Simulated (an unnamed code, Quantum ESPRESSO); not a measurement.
# Work function of Rh(100), 5 layers, one monolayer of Li on top sites, part 5 of 6

How much energy does it take to lift an electron out of Rh(100), 5 layers, one monolayer of Li on top sites, and how far do the settings matter?

Quantum ESPRESSO 7.5; plane-wave DFT, PBE, GBRV ultrasoft pseudopotentials; geometry and cross-check by the unnamed code with PAW datasets.

So far. Step 8 (SCF with pw.x: open boundaries by the effective …): The message is a late symptom: the SCF loop had diverged, with an estimated accuracy of 4.17e+04 Ry in its last cycle. Step 9 (SCF with pw.x: revPBE, GBRV ultrasoft): The message is a late symptom: the SCF loop had diverged, with an estimated accuracy of 4.12e+04 Ry in its last cycle.

**10. Ground state: PBEsol, GBRV ultrasoft**

Level of this step: plane-wave DFT, PBEsol, GBRV ultrasoft pseudopotentials (Quantum ESPRESSO 7.5).

The input, gbrv-pbesol.in:

```
&control
  prefix = 'gbrv-pbesol'
  outdir = './out'
  pseudo_dir = './pseudo'
  calculation = 'scf'
  tprnfor = .true.
/
&system
  ibrav = 0
  nat = 6
  ntyp = 2
  ecutwfc = 40
  ecutrho = 200
  occupations = 'smearing'
  smearing = 'mv'
  degauss = 0.02
  assume_isolated = 'esm'
  esm_bc = 'bc1'
/
&electrons
  conv_thr = 1e-07
  mixing_beta = 0.4
  electron_maxstep = 120
  mixing_mode = 'local-TF'
/
ATOMIC_SPECIES
  Rh  102.9055  rh_pbesol_v1.4.uspp.F.UPF
  Li  6.9400  li_pbesol_v1.4.uspp.F.UPF
CELL_PARAMETERS angstrom
  2.68700576850000 0.00000000000000 0.00000000000000
  0.00000000000000 2.68700576850000 0.00000000000000
  0.00000000000000 0.00000000000000 26.60000000000000
ATOMIC_POSITIONS crystal
  Rh  0.000000000000 0.000000000000 -0.188262971537
  Rh  0.500000000000 0.500000000000 -0.116834400137
  Rh  0.000000000000 0.000000000000 -0.045405828737
  Rh  0.500000000000 0.500000000000 0.028576747911
  Rh  -0.000000000000 0.000000000000 0.098004135416
  Li  -0.000000000000 0.000000000000 0.188262971537
K_POINTS automatic
  10 10 1 0 0 0
```

Launch:

```
> OMP_NUM_THREADS=1 mpirun -n 4 pw.x -nk 4 -in gbrv-pbesol.in > gbrv-pbesol.out
```

Output:

```text
[banner, memory and clock lines left out]
Program PWSCF v.7.5 starts

          URL

     Message from routine setup:
     using ibrav=0 with symmetry is DISCOURAGED, use correct ibrav instead

     G-vector sticks info

     bravais-lattice index     =            0
     lattice parameter (alat)  =       5.0777  a.u.
     unit-cell volume          =    1296.0311 (a.u.)^3
     number of atoms/cell      =            6
     number of atomic types    =            2
     number of electrons       =        78.00
     number of Kohn-Sham states=           47
     kinetic-energy cutoff     =      40.0000  Ry
     charge density cutoff     =     200.0000  Ry
     scf convergence threshold =      1.0E-07
     mixing beta               =       0.4000
     number of iterations used =            8  local-TF  mixing
     Exchange-correlation= SLA  PW   PSX  PSC
                           (   1   4  10   8   0   0   0)

     Effective Screening Medium Method
     Boundary Conditions: Vacuum-Slab-Vacuum
     total charge in unit cell        =   0.0000
     grid points for fit at edges     =        4

     celldm(1)=   5.077705  celldm(2)=   0.000000  celldm(3)=   0.000000
     celldm(4)=   0.000000  celldm(5)=   0.000000  celldm(6)=   0.000000

     crystal axes: (cart. coord. in units of alat)
               a(1) = (   1.000000   0.000000   0.000000 )
               a(2) = (   0.000000   1.000000   0.000000 )
               a(3) = (   0.000000   0.000000   9.899495 )

     reciprocal axes: (cart. coord. in units 2 pi/alat)
               b(1) = (  1.000000  0.000000  0.000000 )
               b(2) = (  0.000000  1.000000  0.000000 )
               b(3) = (  0.000000  0.000000  0.101015 )

     PseudoPot. # 1 for Rh read from file:
     ./pseudo/rh_pbesol_v1.4.uspp.F.UPF
     Pseudo is Ultrasoft + core correction, Zval = 15.0
     Generated by new atomic code, or converted to UPF format
     Using radial grid of  969 points,  7 beta functions with:
                l(1) =   0
                l(2) =   0
                l(3) =   1
                l(4) =   1
                l(5) =   2
                l(6) =   2
                l(7) =   2
     Q(r) pseudized with  8 coefficients,  rinner =    1.200   1.200   1.200
                                                       1.200   1.200

     PseudoPot. # 2 for Li read from file:
     ./pseudo/li_pbesol_v1.4.uspp.F.UPF
     Pseudo is Ultrasoft, Zval =  3.0
     Generated by new atomic code, or converted to UPF format
     Using radial grid of  751 points,  5 beta functions with:
                l(1) =   0
                l(2) =   0
                l(3) =   0
                l(4) =   1
                l(5) =   1
     Q(r) pseudized with 10 coefficients,  rinner =    1.150   1.150   1.150

     atomic species   valence    mass     pseudopotential
     Rh               15.00   102.90550     Rh( 1.00)
[...]
total energy              =   -8944.37281521 Ry
     estimated scf accuracy    <   32989.41145250 Ry

     iteration # 14     ecut=    40.00 Ry     beta= 0.40
     Davidson diagonalization with overlap
     c_bands:  4 eigenvalues not converged
     c_bands:  1 eigenvalues not converged
     c_bands:  5 eigenvalues not converged
     ethr =  1.00E-02,  avg # of iterations = 23.1

     negative rho (up, down):  2.490E+01 0.000E+00

     total energy              =  -11877.31049709 Ry
     estimated scf accuracy    <   32027.66040855 Ry

     iteration # 15     ecut=    40.00 Ry     beta= 0.40
     Davidson diagonalization with overlap
     c_bands:  1 eigenvalues not converged
     c_bands:  4 eigenvalues not converged
     ethr =  1.00E-02,  avg # of iterations = 19.6

     negative rho (up, down):  2.815E+01 0.000E+00

     total energy              =  -13691.89124163 Ry
     estimated scf accuracy    <   32363.10706357 Ry

     iteration # 16     ecut=    40.00 Ry     beta= 0.40
     Davidson diagonalization with overlap
     c_bands:  1 eigenvalues not converged
     c_bands:  2 eigenvalues not converged
     c_bands:  4 eigenvalues not converged
     ethr =  1.00E-02,  avg # of iterations = 20.8

     negative rho (up, down):  3.752E+01 0.000E+00

     total energy              =  -17010.82996584 Ry
     estimated scf accuracy    <   32395.75418323 Ry

     iteration # 17     ecut=    40.00 Ry     beta= 0.40
     Davidson diagonalization with overlap
     ethr =  1.00E-02,  avg # of iterations =  3.0

     negative rho (up, down):  3.884E+01 0.000E+00

     total energy              =  -16006.26585319 Ry
     estimated scf accuracy    <   31876.07001671 Ry

     iteration # 18     ecut=    40.00 Ry     beta= 0.40
     Davidson diagonalization with overlap
     ethr =  1.00E-02,  avg # of iterations =  1.1

     negative rho (up, down):  3.423E+01 0.000E+00

     total energy              =  -12506.36242471 Ry
     estimated scf accuracy    <   30673.05952569 Ry

     iteration # 19     ecut=    40.00 Ry     beta= 0.40
     Davidson diagonalization with overlap
     c_bands:  1 eigenvalues not converged
     c_bands:  2 eigenvalues not converged
     c_bands:  1 eigenvalues not converged
     c_bands:  1 eigenvalues not converged
     ethr =  1.00E-02,  avg # of iterations = 35.8

     negative rho (up, down):  4.350E+01 0.000E+00

     total energy              =  -11549.95681898 Ry
     estimated scf accuracy    <   31260.45461593 Ry

     iteration # 20     ecut=    40.00 Ry     beta= 0.40
     Davidson diagonalization with overlap
     ethr =  1.00E-02,  avg # of iterations =  7.8

     negative rho (up, down):  4.061E+01 0.000E+00

     total energy              =   -1270.27926521 Ry
     estimated scf accuracy    <   29357.52799972 Ry

     iteration # 21     ecut=    40.00 Ry     beta= 0.40
     Davidson diagonalization with overlap
     c_bands:  4 eigenvalues not converged
     c_bands:  5 eigenvalues not converged
     ethr =  1.00E-02,  avg # of iterations = 47.7

     negative rho (up, down):  1.668E+02 0.000E+00

     total energy              =   22341.72937432 Ry
     estimated scf accuracy    <   29143.48487176 Ry

     iteration # 22     ecut=    40.00 Ry     beta= 0.40
     Davidson diagonalization with overlap
     c_bands:  8 eigenvalues not converged
[MPI's abort notice left out]

"abort". This may have caused other processes in the application to be
terminated by signals sent by prterun (as reported here).
```

Residual by cycle:

cycle, log10 residual and a bar from the least value:
```
        1        3.6 ###
        3        4.3 ########################
        5        4.4 ###########################
        6        4.4 ###########################
        8        4.4 ############################
       10        4.5 ##############################
       12        3.5 
       14        4.5 ##############################
       16        4.5 ##############################
       17        4.5 ##############################
       19        4.5 ##############################
       21        4.5 #############################
```

The run ended with an error.

After 21 cycles the residual stands at 29143, against 3967 at cycle 11 and a least value of 3147.

The message is a late symptom: the SCF loop had diverged, with an estimated accuracy of 2.91e+04 Ry in its last cycle.

**11. Self-consistent run: rev-vdW-DF2, GBRV ultrasoft**

Level of this step: plane-wave DFT, rev-vdW-DF2, GBRV ultrasoft pseudopotentials made under PBE (Quantum ESPRESSO 7.5). input_dft overrides the functional of the files.

gbrv-vdw-df2-b86r.in is the input of step 10 with these lines changed:

```diff
@@ -1,3 +1,3 @@
 &control
-  prefix = 'gbrv-pbesol'
+  prefix = 'gbrv-vdw-df2-b86r'
   outdir = './out'
@@ -13,2 +13,3 @@
   ecutrho = 200
+  input_dft = 'vdw-df2-b86r'
   occupations = 'smearing'
@@ -26,4 +27,4 @@
 ATOMIC_SPECIES
-  Rh  102.9055  rh_pbesol_v1.4.uspp.F.UPF
-  Li  6.9400  li_pbesol_v1.4.uspp.F.UPF
+  Rh  102.9055  rh_pbe_v1.4.uspp.F.UPF
+  Li  6.9400  li_pbe_v1.4.uspp.F.UPF
 CELL_PARAMETERS angstrom
```

Launch:

```
> OMP_NUM_THREADS=1 mpirun -n 4 pw.x -nk 4 -in gbrv-vdw-df2-b86r.in > gbrv-vdw-df2-b86r.out
```

Output:

```text
[banner, memory and clock lines left out]
Program PWSCF v.7.5 starts

          URL

     IMPORTANT: XC functional enforced from input :
     Exchange-correlation= VDW-DF2-B86R
                           (   1   4  26   0   2   0   0)
     Any further DFT definition will be discarded
     Please, verify this is what you really want

     Message from routine setup:
     using ibrav=0 with symmetry is DISCOURAGED, use correct ibrav instead

     G-vector sticks info

     bravais-lattice index     =            0
     lattice parameter (alat)  =       5.0777  a.u.
     unit-cell volume          =    1296.0311 (a.u.)^3
     number of atoms/cell      =            6
     number of atomic types    =            2
     number of electrons       =        78.00
     number of Kohn-Sham states=           47
     kinetic-energy cutoff     =      40.0000  Ry
     charge density cutoff     =     200.0000  Ry
     scf convergence threshold =      1.0E-07
     mixing beta               =       0.4000
     number of iterations used =            8  local-TF  mixing
     Exchange-correlation= VDW-DF2-B86R
                           (   1   4  26   0   2   0   0)

     Effective Screening Medium Method
     Boundary Conditions: Vacuum-Slab-Vacuum
     total charge in unit cell        =   0.0000
     grid points for fit at edges     =        4

     celldm(1)=   5.077705  celldm(2)=   0.000000  celldm(3)=   0.000000
     celldm(4)=   0.000000  celldm(5)=   0.000000  celldm(6)=   0.000000

     crystal axes: (cart. coord. in units of alat)
               a(1) = (   1.000000   0.000000   0.000000 )
               a(2) = (   0.000000   1.000000   0.000000 )
               a(3) = (   0.000000   0.000000   9.899495 )

     reciprocal axes: (cart. coord. in units 2 pi/alat)
               b(1) = (  1.000000  0.000000  0.000000 )
               b(2) = (  0.000000  1.000000  0.000000 )
               b(3) = (  0.000000  0.000000  0.101015 )

     PseudoPot. # 1 for Rh read from file:
     ./pseudo/rh_pbe_v1.4.uspp.F.UPF
     Pseudo is Ultrasoft + core correction, Zval = 15.0
     Generated by new atomic code, or converted to UPF format
     Using radial grid of  969 points,  7 beta functions with:
                l(1) =   0
                l(2) =   0
                l(3) =   1
                l(4) =   1
                l(5) =   2
                l(6) =   2
                l(7) =   2
     Q(r) pseudized with  8 coefficients,  rinner =    1.200   1.200   1.200
                                                       1.200   1.200

     PseudoPot. # 2 for Li read from file:
     ./pseudo/li_pbe_v1.4.uspp.F.UPF
     Pseudo is Ultrasoft, Zval =  3.0
     Generated by new atomic code, or converted to UPF format
     Using radial grid of  751 points,  5 beta functions with:
                l(1) =   0
                l(2) =   0
                l(3) =   0
[...]
iteration #  3     ecut=    40.00 Ry     beta= 0.40
     Davidson diagonalization with overlap
     ethr =  1.00E-02,  avg # of iterations =  2.1

     negative rho (up, down):  6.632E+00 0.000E+00

     total energy              =      56.03719856 Ry
     estimated scf accuracy    <   19270.68880596 Ry

     iteration #  4     ecut=    40.00 Ry     beta= 0.40
     Davidson diagonalization with overlap
     c_bands:  5 eigenvalues not converged
     c_bands:  4 eigenvalues not converged
     ethr =  1.00E-02,  avg # of iterations = 45.0

     negative rho (up, down):  3.691E+00 0.000E+00

     total energy              =   -2397.42676403 Ry
     estimated scf accuracy    <   25329.82460927 Ry

     iteration #  5     ecut=    40.00 Ry     beta= 0.40
     Davidson diagonalization with overlap
     ethr =  1.00E-02,  avg # of iterations =  5.4

     negative rho (up, down):  3.699E+00 0.000E+00

     total energy              =   -1886.81571971 Ry
     estimated scf accuracy    <   25219.32862368 Ry

     iteration #  6     ecut=    40.00 Ry     beta= 0.40
     Davidson diagonalization with overlap
     ethr =  1.00E-02,  avg # of iterations =  2.0

     negative rho (up, down):  5.996E+01 0.000E+00

     total energy              =  -12304.03309188 Ry
     estimated scf accuracy    <   24780.08487282 Ry

     iteration #  7     ecut=    40.00 Ry     beta= 0.40
     Davidson diagonalization with overlap
     c_bands:  1 eigenvalues not converged
     c_bands:  4 eigenvalues not converged
     c_bands:  3 eigenvalues not converged
     c_bands:  5 eigenvalues not converged
     c_bands:  4 eigenvalues not converged
     c_bands:  4 eigenvalues not converged
     ethr =  1.00E-02,  avg # of iterations = 24.6

     negative rho (up, down):  6.095E+01 0.000E+00

     total energy              =  -11878.59942828 Ry
     estimated scf accuracy    <   33407.89280204 Ry

     iteration #  8     ecut=    40.00 Ry     beta= 0.40
     Davidson diagonalization with overlap
     c_bands:  1 eigenvalues not converged
     ethr =  1.00E-02,  avg # of iterations =  4.4

     negative rho (up, down):  4.748E+01 0.000E+00

     total energy              =  -21424.81409067 Ry
     estimated scf accuracy    <   33123.30759665 Ry

     iteration #  9     ecut=    40.00 Ry     beta= 0.40
     Davidson diagonalization with overlap
     c_bands:  4 eigenvalues not converged
     c_bands:  2 eigenvalues not converged
     ethr =  1.00E-02,  avg # of iterations =  6.4

     negative rho (up, down):  4.756E+01 0.000E+00

     total energy              =  -24629.88869891 Ry
     estimated scf accuracy    <   37777.48807104 Ry

     iteration # 10     ecut=    40.00 Ry     beta= 0.40
     Davidson diagonalization with overlap
     c_bands:  2 eigenvalues not converged
     c_bands:  2 eigenvalues not converged
     c_bands:  1 eigenvalues not converged
     c_bands:  2 eigenvalues not converged
     ethr =  1.00E-02,  avg # of iterations = 12.5

     negative rho (up, down):  1.586E+02 0.000E+00

     total energy              =   36737.42720774 Ry
     estimated scf accuracy    <   39134.23498823 Ry

     iteration # 11     ecut=    40.00 Ry     beta= 0.40
     Davidson diagonalization with overlap

 %%%%%%%%%%%%%%%%%%%%%%%%%%%%%%%%%%%%%%%%%%%%%%%%%%%%%%%%%%%%%%%%%%%%%%%%%%%%%%
     Error in routine c_bands (1):
     too many bands are not converged
 %%%%%%%%%%%%%%%%%%%%%%%%%%%%%%%%%%%%%%%%%%%%%%%%%%%%%%%%%%%%%%%%%%%%%%%%%%%%%%

     stopping ...
[the rest left out]
```

Residual by cycle:

cycle, log10 residual and a bar from the least value:
```
        1        3.6 
        2        4.3 ######################
        3        4.3 #####################
        4        4.4 ########################
        5        4.4 ########################
        6        4.4 ########################
        7        4.5 ############################
        8        4.5 ############################
        9        4.6 ##############################
       10        4.6 ##############################
```

The program stopped the run after its cycles had begun.

After 10 cycles the residual stands at 39134.

The message: “c_bands (1): too many bands are not converged”. The message is a late symptom: the SCF loop had diverged, with an estimated accuracy of 3.91e+04 Ry in its last cycle.

[end of part 5 of 6]

[Logs are printed without paths, hosts, clocks, repeated set-up lines and the standing remarks that a program may print on its own settings, such as how far it seeks lower states.]

[Hosts, paths, dates, database ids (printed as entryN), source tags and the programs' standing remarks are cut or masked in the printed files.]

[Maps of the electrostatic potential energy from the unnamed code leave out the sawtooth potential of an applied field or a dipole correction, so their vacuum need not be flat; planar profiles and work functions include it.]
